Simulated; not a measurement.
Planning a run of the program on TeWSe (2H monolayer (Janus)). The input:

```yaml
crystal:
  lattice:
    - [3.3814410947, 0.0, 0.0]
    - [-1.6907205473, 2.9284138894, 0.0]
    - [0.0, 0.0, 30.2]
  atoms:
    - { symbol: W, position: [0.3333333333, 0.6666666667, 0.5041438532] }
    - { symbol: Se, position: [0.6666666667, 0.3333333333, 0.5577226774] }
    - { symbol: Te, position: [0.6666666667, 0.3333333333, 0.4422773226] }
  periodic: [true, true, false]
kpoints:
  mp_grid: { grid: [6, 6, 1] }
  band_path:
    path:
      - [0.0, 0.0, 0.0]
      - [0.5, 0.0, 0.0]
      - [0.3333333333, 0.3333333333, 0.0]
      - [0.2, 0.2, 0.0]
    npoints: 1
hamiltonian:
  xc: pbe0
  pseudopotentials: { kind: paw, paw: { folder: soft_1 } }
scf:
  occupations: { method: fixed }
  n_extra_bands: 5
output:
  eigenvalues: true
```

```sh
dft run input.yaml --threads 4 --pin off --max-ram 17510MiB --backend cpu --events-out ev --progress --plain --runs-dir out
```

Estimate wall time and host memory on 4 threads of Arm Neoverse V1, shared host.

It took 78 s; on shared hardware allow 39 s to 2.6 min. Peak host memory was 4.4 GiB. The sizes that set the cost: 5885 plane waves a state, 7 irreducible k points and 19 SCF cycles.

Exact exchange couples every pair of k points and filled bands, so it costs far more than a semilocal run.

[Paths, hosts, dates, memory and timing lines, banners, echoed tables and standing remarks are left out of the program output.]

[Logs are printed without paths, hosts, clocks, repeated set-up lines and the standing remarks that a program may print on its own settings, such as how far it seeks lower states.]

[Runs of the session that timed out or met a known fault of the program may be left out.]

[Cells called generated may have been cut or substituted from an entry of the Crystallography Open Database or the Materials Project.]

[Hosts, paths, dates, database ids (printed as entryN), source tags and the programs' standing remarks are cut or masked in the printed files.]
